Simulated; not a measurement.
# 1T-HfSSe monolayer in a perpendicular field, part 2 of 3

Aim: how the 1T-HfSSe monolayer screens a field along its normal, and what the field does to its bands. A positive field points along +c.

Plane-wave DFT, PBE-D3(BJ), built-in PAW (the session's first sound run).

So far. Step 2 (Relaxation): The lattice constant a goes from 3.700 to 3.675 Å.

### Step 3. Atoms held, field 0

A sawtooth potential applies the field, turning back in the middle of the vacuum. With the dipole correction the typed value is the field outside the slab. The induced dipole is small, so the SCF threshold is tight.

The cell differs from the one that the last finished run ended in (c 37.762 → 21.037 Å).

input.yaml reads:

```yaml
crystal:
  lattice:
    - [3.6745319961, 0.0, 0.0]
    - [-1.837265998, 3.1822380556, 0.0]
    - [0.0, 0.0, 21.0368848349]
  atoms:
    - { symbol: Se, position: [0.6666666667, 0.3333333333, 0.4278199967] }
    - { symbol: Hf, position: [0.0, 0.0, 0.5055679136] }
    - { symbol: S, position: [0.3333333333, 0.6666666667, 0.5721800033] }
kpoints:
  mp_grid: { grid: [18, 18, 1] }
  band_path:
    path: [[0, 0, 0], [0.5, 0, 0], [0.33333333, 0.33333333, 0], [0, 0, 0]]
    npoints: 16
hamiltonian:
  xc: pbe
  dispersion: d3bj
scf:
  occupations: { method: fermi_dirac, width: 0.02585 }
  convergence: { dr2_threshold: 1.0e-10 }
efield:
  axis: 3
  dipole_correction: true
  ramp_position: 0.97
  ramp_width: 0.06
  amplitude: 0
output:
  dos: { projected: true, e_range: [-6, 5] }
  bader: true
  write_potential: true
  write_density: true
  volumetric_format: npy
  elf: true
```

The run is started by

```console
$ dft run input.yaml --threads 4 --pin off --max-ram 6144MiB --backend cpu --events-out ev --progress --plain --runs-dir out
```

Numbers of over 12 decimals in the logs are rounded to 6 here.

Log:

```text
[...]
Crystal: 3 atoms, lattice volume = 245.989 Å³
Basis set: ecut = 420 eV, 4799 PW (Γ)
Bands: 29, of which v1, the nominal top of the filled ones, is band 24 counted from 1 (23 counted from 0)
Symmetry: 6 space group operations
[...]
k-points: 37 of 324 (time reversal used)
[...]
SCF iter   1: F=—  HF=-22097.590137 eV  |F-HF|=—  |Δ(HF+E_count)|=         —  Δρ=1.20e-3  dr2=2.39e-2  ethr=1.77e-3  p=-0.012 e·Å  D=-9.03e-3 V/Å  ΔV_dip=0.19 eV  dr2_dipole=5.59e-3  V_vac-E_F(+/−)=5.42/5.23 eV  ⟨swp⟩=8.0  Hψ=4985  notcnv=0
efield: sawtooth ramp at fractional position 0.9700 (set: `efield.ramp_position`, or a place that a band, a saddle search or an elastic batch's reference lends), width 0.0600; the density the first Hamiltonian is built on has a dipole p = -0.012 e·Å; the dipole correction subtracts the counter field D = -9.03e-3 V/Å, which shifts the + side's vacuum level by +0.19 eV against the − side's; the planar-averaged density in the ramp window peaks in size at 1.0e-5 e/Å³
[...]
SCF iter   2: F=—  HF=-22097.592742 eV  |F-HF|=—  |Δ(HF+E_count)|=   2.60e-3  Δρ=1.47e-3  dr2=3.67e-2  ethr=4.99e-5  p=0.017 e·Å  D=1.25e-2 V/Å  ΔV_dip=-0.26 eV  dr2_dipole=9.05e-3  V_vac-E_F(+/−)=5.22/5.48 eV  ⟨swp⟩=3.6  Hψ=2112  notcnv=0  defer=29
[...]
SCF iter  10: F=-22097.588637 eV  HF=-22097.588637 eV  |F-HF|=9.46e-11  |Δ(HF+E_count)|=   1.19e-9  Δρ=1.34e-7  dr2=3.33e-11  ethr=1.00e-12  p=0.001 e·Å  D=5.56e-4 V/Å  ΔV_dip=-0.01 eV  dr2_dipole=3.89e-14  V_vac-E_F(+/−)=5.36/5.37 eV  ⟨swp⟩=8.4  Hψ=3493  notcnv=0
SCF 1 converged in 10 iterations: F = -22097.588637 eV  dr2 = 3.33e-11
[...]
NSCF: frozen V_eff on 49 k-points
efield: sawtooth ramp at fractional position 0.9700 (kept from the solve that this one continues, or follows in the run), width 0.0600; the density the first Hamiltonian is built on has a dipole p = 0.001 e·Å; the dipole correction subtracts the counter field D = 5.56e-4 V/Å, which shifts the + side's vacuum level by -0.01 eV against the − side's; the planar-averaged density in the ramp window peaks in size at 6.9e-6 e/Å³
WARN: The output density's exchange-correlation potential varies sharply where the density is thin. Do not read a vacuum level from v_tot or v_xc, or from such a field of the output density. On a cell that repeats whose density bears no net charge and no dipole along the vacuum's axis use v_es (v_loc + v_h of the components); under efield.dipole_correction with no amplitude use v_es + v_field, which holds any externa [...]
SCF converged after 10 iterations
Free energy (F): -22097.588637 eV
[...]
Internal energy: -22097.588637 eV  (E = F + TS)
E sigma→0 (E₀):  -22097.588637 eV
Entropy (-TS):   -0.000000 eV (-0.000 meV/atom)
Fermi energy:    -0.819192 eV
Dipole field:    D = 0.000556 V/Å  (p = 0.000756 e·Å, saw-weighted, corrected)
Work function:   Φ+ = 5.3587 eV   Φ− = 5.3704 eV
Levels:          The Fermi level and band energies are counted from a zero that moves with the ramp; work functions are not
[...]
--- Band table (eV; the first three rows and the last of 37) ---
  k-point 0: bands = [... 20 lower, -4.0392, -2.4611, -1.1688, -1.1688, 0.4307, 0.4307, 1.0057, 3.3703, ... 1 higher]
  k-point 1: bands = [... 20 lower, -4.0239, -2.3785, -1.4583, -1.2818, 0.4633, 0.5631, 1.0969, 3.4853, ... 1 higher]
  k-point 2: bands = [... 20 lower, -3.9825, -2.2773, -2.0243, -1.5317, 0.4148, 0.8673, 1.3255, 3.3118, ... 1 higher]
  k-point 36: bands = [... 20 lower, -4.7584, -3.4952, -3.3794, -3.2871, 1.1860, 1.7321, 1.9828, 4.0487, ... 1 higher]
--- Bader charges: 3 sites ---
  site symbol  charge [e]  shift [e]
     0     Se     -0.9595     0.0006
     1     Hf      2.0484     0.0010
     2      S     -1.0889     0.0003
  estimated error of the sums over rays = 9.3e-4 e
```

It took 23 s on 4 threads of Intel Xeon Platinum 8175M at 2.50GHz (Skylake/Cascade Lake), shared host; peak memory 0.77 GiB.

The column dr2 measures how far the density is from self-consistency, as an energy; F and HF (Harris–Foulkes) agree once it is small.

This step gave:

```yaml
dipole_along_the_normal: 7.56e-4 e·Å
gap_along_the_path: 0.7274 eV
smallest_direct_gap_along_the_path: 1.600 eV
ionisation_energy_upper_face: 5.708 eV
electron_affinity_upper_face: 4.981 eV
gap_the_smaller_of_path_and_mesh: 0.7274 eV
```

Running mean over a fixed 2.8 Å (it still follows the layers) of the planar mean; the ramp of the sawtooth is left out. Electron's electrostatic potential energy less the Fermi level against z:

```csv
z (Å),electron's electrostatic potential energy less the Fermi level (eV)
2.92,5.37
3.36,5.37
3.80,5.37
4.09,5.37
4.53,5.37
4.97,5.37
5.41,5.36
5.84,5.35
6.14,5.31
6.57,5.15
7.01,4.52
7.45,3.37
7.89,2.04
8.33,0.498
8.62,-0.654
9.06,-2.80
9.50,-5.01
9.93,-6.40
10.37,-7.16
10.66,-7.47
11.10,-7.48
11.54,-6.42
11.98,-4.26
12.42,-1.86
12.71,-0.427
13.15,1.54
13.59,3.33
14.02,4.68
14.46,5.19
14.90,5.32
15.19,5.34
15.63,5.35
16.07,5.36
16.51,5.36
16.95,5.36
17.24,5.36
17.68,5.36
18.12,5.36
```

The density of states has structure finer than the step of the table below, so its rows give means over 0.25 eV, whole bins alone (the curve runs from -6 to 2.35 eV). Peaks (eV: height): -3.900: 10.1, -3.110: 11.4, -3.050: 11.0, -2.660: 4.48, -2.000: 5.02, -1.510: 4.02, -1.230: 5.04.

The density of states by energy, zero at the Fermi level of the run, which the smearing sets inside the gap; means over each step:

energy (eV), density of states (states/eV a cell) and a bar:
```
    -5.75        0.0 
    -5.50        0.3 #
    -5.25        1.1 #####
    -5.00        1.3 #######
    -4.75        2.4 ############
    -4.50        2.2 ###########
    -4.25        0.9 #####
    -4.00        6.0 ##############################
    -3.75        1.6 ########
    -3.50        1.2 ######
    -3.25        5.9 ##############################
    -3.00        5.7 ############################
    -2.75        2.8 ##############
    -2.50        1.4 #######
    -2.25        1.8 #########
    -2.00        3.4 #################
    -1.75        2.8 ##############
    -1.50        3.2 ################
    -1.25        2.6 #############
    -1.00        0.7 ###
    -0.75        0.4 ##
    -0.50        0.3 #
    -0.25        0.0 
     0.00        0.0 
     0.25        0.0 
     0.50        1.0 #####
     0.75        1.2 ######
     1.00        1.4 #######
     1.25        2.4 ############
     1.50        1.5 ########
     1.75        1.4 #######
     2.00        1.5 ########
```

Projected DOS per atom over height of the atomic layer and energy from the Fermi level. Layers: Se Hf S from below.

Ten even steps from '_' (0.00 states/eV) to '@' (3.00 states/eV), each cell a mean:
```
__--__
__--__
__++__
__--__
__::__
______
______
______
______
==__::
**..::
**..::
::__..
--::--
==**@@
__..::
++--**
....::
..::--
__....
______
______
```
Columns: height of the atomic layer (Å) from 9 to 12.0 (not evenly spaced); rows upwards: energy from the Fermi level (eV) from -5.96 to 2.32.

Electronic bands along the path, in eV, zero at the Fermi level of the run, which the smearing sets inside the gap:

```
  point  band 21  band 22  band 23  band 24  band 25  band 26  band 27  band 28
      Γ    -3.22    -1.64    -0.35    -0.35     1.25     1.25     1.82     4.19
halfway    -3.05    -2.98    -1.29    -1.29     0.80     2.50     2.70     4.11
      M    -3.11    -3.05    -2.02    -1.48     0.38     3.21     3.31     5.07
halfway    -3.26    -2.87    -2.49    -2.08     1.25     2.93     3.10     4.63
      K    -3.94    -2.68    -2.56    -2.47     2.01     2.55     2.80     4.87
halfway    -3.35    -2.87    -1.98    -1.31     1.46     1.88     3.17     4.10
      Γ    -3.22    -1.64    -0.35    -0.35     1.25     1.25     1.82     4.19
```

Electrostatic potential energy in the ca plane at fractional y = 0.000, with atoms of Hf within 0.2 Å of it. With pseudopotentials it is smooth inside the atoms' cores, unlike the true potential.

Values in eV, 6 rows by 16 columns, each cell a mean:
```
  5   5   5   5   4   3 -14 -33 -15   2   4   5   5   5   5   5
  5   5   5   5   4   1  -4 -15  -4   2   4   5   5   5   5   5
  5   5   5   5   4  -2  -2  -1  -1   1   4   5   5   5   5   5
  5   5   5   5   4  -1  -2  -3  -2   1   4   5   5   5   5   5
  5   5   5   5   4   2  -7 -24  -7   2   4   5   5   5   5   5
  5   5   5   5   4   3 -16 -33 -17   2   4   5   5   5   5   5
```
Columns run along c (16.0 Å, from fractional 0.16 to 0.92 of the cell; values clipped at the 3rd and 97th percentile), rows up along a (3.7 Å). Atoms in or near the plane, at fractional coordinates: Hf at (0.51, 0.00).

ELF in the ca plane at fractional y = 0.000, with atoms of Hf within 0.2 Å of it. It is the smooth field of the valence electrons, not physical close to the nuclei.

Values, 6 rows by 16 columns, each cell a mean:
```
0.00 0.00 0.00 0.00 0.00 0.01 0.07 0.15 0.62 0.64 0.11 0.05 0.00 0.00 0.00 0.00
0.00 0.00 0.00 0.00 0.00 0.07 0.38 0.56 0.26 0.26 0.52 0.28 0.03 0.00 0.00 0.00
0.00 0.00 0.00 0.00 0.01 0.20 0.65 0.73 0.40 0.44 0.77 0.54 0.09 0.00 0.00 0.00
0.00 0.00 0.00 0.00 0.01 0.16 0.60 0.71 0.34 0.36 0.74 0.49 0.07 0.00 0.00 0.00
0.00 0.00 0.00 0.00 0.00 0.04 0.26 0.42 0.35 0.36 0.36 0.18 0.02 0.00 0.00 0.00
0.00 0.00 0.00 0.00 0.00 0.00 0.05 0.10 0.67 0.70 0.07 0.03 0.00 0.00 0.00 0.00
```
Columns run along c (16.0 Å, from fractional 0.09 to 0.85 of the cell), rows up along a (3.7 Å). Atoms in or near the plane, at fractional coordinates: Hf at (0.51, 0.00).

Valence density in the ca plane at fractional y = 0.000, with atoms of Hf within 0.2 Å of it. It is the smooth field of the valence electrons, not physical close to the nuclei.

Ten steps, logarithmic in the rise over the least value, from '0' (0 e/Å³) to '9' (30 e/Å³), each cell a mean:
```
00000000000000000147986200000000000000000000
00000000000000000125653100000000000000000000
00000000000000011112221110000000000000000000
00000000000000111111111111000000000000000000
00000000000000111110011111000000000000000000
00000000000000111110011111000000000000000000
00000000000000011111111111000000000000000000
00000000000000001113442100000000000000000000
00000000000000000136875100000000000000000000
00000000000000000148996200000000000000000000
```
Columns run along c (16.0 Å, from fractional 0.16 to 0.92 of the cell), rows up along a (3.7 Å). Atoms in or near the plane, at fractional coordinates: Hf at (0.51, 0.00).

The gap is 0.73 eV, with the valence edge 5.71 eV and the conduction edge 4.98 eV under the upper vacuum level. Spin-orbit coupling, left out in this run, matters for the bands of elements this heavy.

### Step 4. Atoms held, field 0.03 V/Å

Edit input.yaml of step 3 so:

```diff
@@ -25,6 +25,4 @@
   ramp_width: 0.06
-  amplitude: 0
+  amplitude: 0.03
 output:
-  dos: { projected: true, e_range: [-6, 5] }
-  bader: true
   write_potential: true
@@ -32,2 +30 @@
   volumetric_format: npy
-  elf: true
```

Log:

```text
[...]
Crystal: 3 atoms, lattice volume = 245.989 Å³
Basis set: ecut = 420 eV, 4799 PW (Γ)
Bands: 29, of which v1, the nominal top of the filled ones, is band 24 counted from 1 (23 counted from 0)
Symmetry: 6 space group operations
[...]
k-points: 37 of 324 (time reversal used)
[...]
k-point 0: bands = [... 20 lower, -4.0396, -2.4637, -1.1712, -1.1712, 0.4293, 0.4293, 1.0049, 3.3621, ... 1 higher]
  k-point 1: bands = [... 20 lower, -4.0243, -2.3810, -1.4607, -1.2841, 0.4619, 0.5617, 1.0962, 3.4784, ... 1 higher]
  k-point 2: bands = [... 20 lower, -3.9829, -2.2795, -2.0270, -1.5341, 0.4135, 0.8659, 1.3246, 3.3118, ... 1 higher]
  k-point 36: bands = [... 20 lower, -4.7617, -3.4931, -3.3815, -3.2925, 1.1851, 1.7300, 1.9811, 4.0448, ... 1 higher]
[key lines of the parts left out:]
SCF converged after 12 iterations
Free energy (F): -22097.588804 eV
Fermi energy:    -0.820755 eV
Dipole field:    D = 0.007639 V/Å  (p = 0.010385 e·Å, saw-weighted, corrected)
```

It took 11 s on 4 threads; peak memory 0.74 GiB; 42 s of CPU time.

The dipole is 0.0104 e·Å, and the gap 0.729 eV.

### Step 5. Single point, field -0.03 V/Å

Edit input.yaml of step 4 so:

```diff
@@ -25,3 +25,3 @@
   ramp_width: 0.06
-  amplitude: 0.03
+  amplitude: -0.03
 output:
```

Log:

```text
[...]
Crystal: 3 atoms, lattice volume = 245.989 Å³
Basis set: ecut = 420 eV, 4799 PW (Γ)
Bands: 29, of which v1, the nominal top of the filled ones, is band 24 counted from 1 (23 counted from 0)
Symmetry: 6 space group operations
[...]
k-points: 37 of 324 (time reversal used)
[...]
k-point 0: bands = [... 20 lower, -4.0388, -2.4585, -1.1666, -1.1666, 0.4319, 0.4319, 1.0063, 3.3740, ... 1 higher]
  k-point 1: bands = [... 20 lower, -4.0235, -2.3760, -1.4560, -1.2796, 0.4646, 0.5644, 1.0976, 3.4865, ... 1 higher]
  k-point 2: bands = [... 20 lower, -3.9823, -2.2752, -2.0216, -1.5294, 0.4160, 0.8687, 1.3263, 3.3108, ... 1 higher]
  k-point 36: bands = [... 20 lower, -4.7552, -3.4974, -3.3773, -3.2818, 1.1869, 1.7342, 1.9844, 4.0524, ... 1 higher]
[key lines of the parts left out:]
SCF converged after 12 iterations
Free energy (F): -22097.588759 eV
Fermi energy:    -0.817694 eV
Dipole field:    D = -0.006526 V/Å  (p = -0.008872 e·Å, saw-weighted, corrected)
```

The job ended after 11 s (4 threads; peak memory 0.74 GiB; 42 s of CPU time).

The dipole is -0.00887 e·Å, and the gap 0.726 eV.

### Step 6. Single point, field 0.15 V/Å

Edit input.yaml of step 5 so:

```diff
@@ -25,3 +25,3 @@
   ramp_width: 0.06
-  amplitude: -0.03
+  amplitude: 0.15
 output:
```

Log:

```text
[...]
Crystal: 3 atoms, lattice volume = 245.989 Å³
Basis set: ecut = 420 eV, 4799 PW (Γ)
Bands: 29, of which v1, the nominal top of the filled ones, is band 24 counted from 1 (23 counted from 0)
Symmetry: 6 space group operations
[...]
k-points: 37 of 324 (time reversal used)
[...]
k-point 0: bands = [... 20 lower, -4.0421, -2.4751, -1.1812, -1.1812, 0.4233, 0.4233, 1.0011, 3.2824, ... 1 higher]
  k-point 1: bands = [... 20 lower, -4.0267, -2.3922, -1.4708, -1.2942, 0.4558, 0.5555, 1.0923, 3.3897, ... 1 higher]
  k-point 2: bands = [... 20 lower, -3.9849, -2.2891, -2.0389, -1.5443, 0.4076, 0.8594, 1.3196, 3.3020, ... 1 higher]
  k-point 36: bands = [... 20 lower, -4.7756, -3.4855, -3.3906, -3.3148, 1.1808, 1.7207, 1.9735, 4.0284, ... 1 higher]
[key lines of the parts left out:]
SCF converged after 13 iterations
Free energy (F): -22097.592362 eV
Fermi energy:    -0.827718 eV
Dipole field:    D = 0.035984 V/Å  (p = 0.048918 e·Å, saw-weighted, corrected)
```

Run time: 12 s. Hardware: 4 threads; peak memory 0.71 GiB; 45 s of CPU time.

The dipole is 0.0489 e·Å, and the gap 0.735 eV.

### Step 7. Atoms held, field 0.25 V/Å

Edit input.yaml of step 6 so:

```diff
@@ -25,3 +25,3 @@
   ramp_width: 0.06
-  amplitude: 0.15
+  amplitude: 0.25
 output:
```

Log:

```text
[...]
Crystal: 3 atoms, lattice volume = 245.989 Å³
Basis set: ecut = 420 eV, 4799 PW (Γ)
Bands: 29, of which v1, the nominal top of the filled ones, is band 24 counted from 1 (23 counted from 0)
Symmetry: 6 space group operations
[...]
k-points: 37 of 324 (time reversal used)
[...]
k-point 0: bands = [... 20 lower, -4.0451, -2.4856, -1.1905, -1.1905, 0.4174, 0.4174, 0.9966, 3.1389, ... 1 higher]
  k-point 1: bands = [... 20 lower, -4.0296, -2.4025, -1.4802, -1.3034, 0.4498, 0.5495, 1.0876, 3.2244, ... 1 higher]
  k-point 2: bands = [... 20 lower, -3.9876, -2.2981, -2.0497, -1.5536, 0.4018, 0.8532, 1.3139, 3.2655, ... 1 higher]
  k-point 36: bands = [... 20 lower, -4.7882, -3.4799, -3.3990, -3.3342, 1.1763, 1.7120, 1.9662, 4.0136, ... 1 higher]
[key lines of the parts left out:]
SCF converged after 13 iterations
Free energy (F): -22097.598859 eV
Fermi energy:    -0.834382 eV
Dipole field:    D = 0.059619 V/Å  (p = 0.081047 e·Å, saw-weighted, corrected)
```

It took 12 s on 4 threads; peak memory 0.74 GiB; 46 s of CPU time.

The dipole is 0.0810 e·Å, and the gap 0.740 eV.

### Step 8. Atoms held, field -0.25 V/Å

Edit input.yaml of step 7 so:

```diff
@@ -25,4 +25,6 @@
   ramp_width: 0.06
-  amplitude: 0.25
+  amplitude: -0.25
 output:
+  dos: { projected: true, e_range: [-6, 5] }
+  bader: true
   write_potential: true
@@ -30 +32,2 @@
   volumetric_format: npy
+  elf: true
```

Log:

```text
[...]
Crystal: 3 atoms, lattice volume = 245.989 Å³
Basis set: ecut = 420 eV, 4799 PW (Γ)
Bands: 29, of which v1, the nominal top of the filled ones, is band 24 counted from 1 (23 counted from 0)
Symmetry: 6 space group operations
[...]
k-points: 37 of 324 (time reversal used)
[...]
k-point 2: bands = [... 20 lower, -3.9828, -2.2619, -2.0040, -1.5148, 0.4227, 0.8765, 1.3284, 3.2567, ... 1 higher]
  k-point 36: bands = [... 20 lower, -4.7341, -3.5152, -3.3641, -3.2451, 1.1908, 1.7470, 1.9939, 4.0775, ... 1 higher]
--- Bader charges: 3 sites ---
  site symbol  charge [e]  shift [e]
     0     Se     -0.9468     0.0006
     1     Hf      2.0475     0.0010
     2      S     -1.1007     0.0003
  estimated error of the sums over rays = 9.6e-4 e
[key lines of the parts left out:]
SCF converged after 12 iterations
Free energy (F): -22097.598477 eV
Fermi energy:    -0.808868 eV
Dipole field:    D = -0.058460 V/Å  (p = -0.079472 e·Å, saw-weighted, corrected)
```

Wall time 24 s (4 threads); peak memory 0.75 GiB.

The dipole is -0.0795 e·Å, and the gap 0.715 eV.

### Step 9. Response, atoms held

This step: plane-wave DFT, PBE-D3(BJ), built-in PAW; response to a field along the normal, atoms held.

The dipoles give the slope, and the difference of two potentials shows where the field is screened.

Numbers from this step:

* equivalent conductor thickness p/(ε₀AE): 4.967 Å
* distance between the outer atoms: 3.037 Å

The dipole of the cell by applied field:

```csv
applied field (V/Å),dipole of the cell (e·Å)
-0.250,-0.0795
-0.030,-0.00887
0.000,7.6e-4
0.030,0.0104
0.150,0.0489
0.250,0.0810
```

Local field over the applied field, running mean. From the potentials at -0.03 and 0.03 V/Å; running mean over 2.5 Å. Local field over applied field against z:

```csv
z (Å),local field over applied field
4.09,1.000
4.53,0.999
4.97,0.997
5.41,0.991
5.84,0.978
6.28,0.945
6.72,0.878
7.16,0.763
7.60,0.616
8.03,0.459
8.47,0.306
8.91,0.176
9.35,0.0973
9.79,0.0658
10.23,0.0564
10.81,0.0629
11.25,0.0849
11.69,0.131
12.13,0.221
12.56,0.352
13.00,0.505
13.44,0.659
13.88,0.801
14.32,0.904
14.76,0.959
15.19,0.984
15.63,0.994
16.07,0.998
16.51,0.999
16.95,1.000
```

Electrons, planar mean, per unit field. Table of induced electron density by z:

```csv
z (Å),induced electron density (e/Å³ per V/Å)
4.5,4.4e-6
5.0,1.5e-5
5.5,4.7e-5
6.0,1.4e-4
6.5,4.1e-4
7.0,0.00108
7.5,0.00246
8.0,0.00367
8.5,0.00207
9.0,6.5e-4
9.5,5.0e-4
10.0,-8.0e-4
10.5,-2.1e-4
11.0,4.6e-4
11.5,-1.5e-4
12.0,-5.9e-4
12.5,-0.00244
13.0,-0.00371
13.5,-0.00223
14.0,-9.1e-4
14.5,-3.2e-4
15.0,-1.1e-4
15.5,-3.2e-5
16.0,-9.7e-6
16.5,-2.8e-6
```

The smaller of the gaps on the path and on the k-mesh, counted as 0 under 0.03 eV. Table of gap by applied field:

| applied field (V/Å) | gap (eV) |
| --- | --- |
| -0.250 | 0.715 |
| -0.030 | 0.726 |
| 0.000 | 0.727 |
| 0.030 | 0.729 |
| 0.150 | 0.735 |
| 0.250 | 0.741 |

By hand: between -0.03 and 0.03 V/Å the dipole changes by 0.01926 e·Å, a slope of 0.3209 e·Å²/V. A perfect conductor of thickness t has p = ε₀AEt, so t = 180.95 × 0.3209 / 11.693 = 4.97 Å (e/ε₀ = 180.95 V·Å, A in Å²).

The induced dipole is that of a conductor 4.97 Å thick.

(Continued in part 3 of 3.)

[Logs are printed without paths, hosts, clocks, repeated set-up lines and the standing remarks that a program may print on its own settings, such as how far it seeks lower states.]

[Hosts, paths, dates, database ids (printed as entryN), source tags and the programs' standing remarks are cut or masked in the printed files.]

[Maps of the electrostatic potential energy from the program leave out the sawtooth potential of an applied field or a dipole correction, so their vacuum need not be flat; planar profiles and work functions include it.]
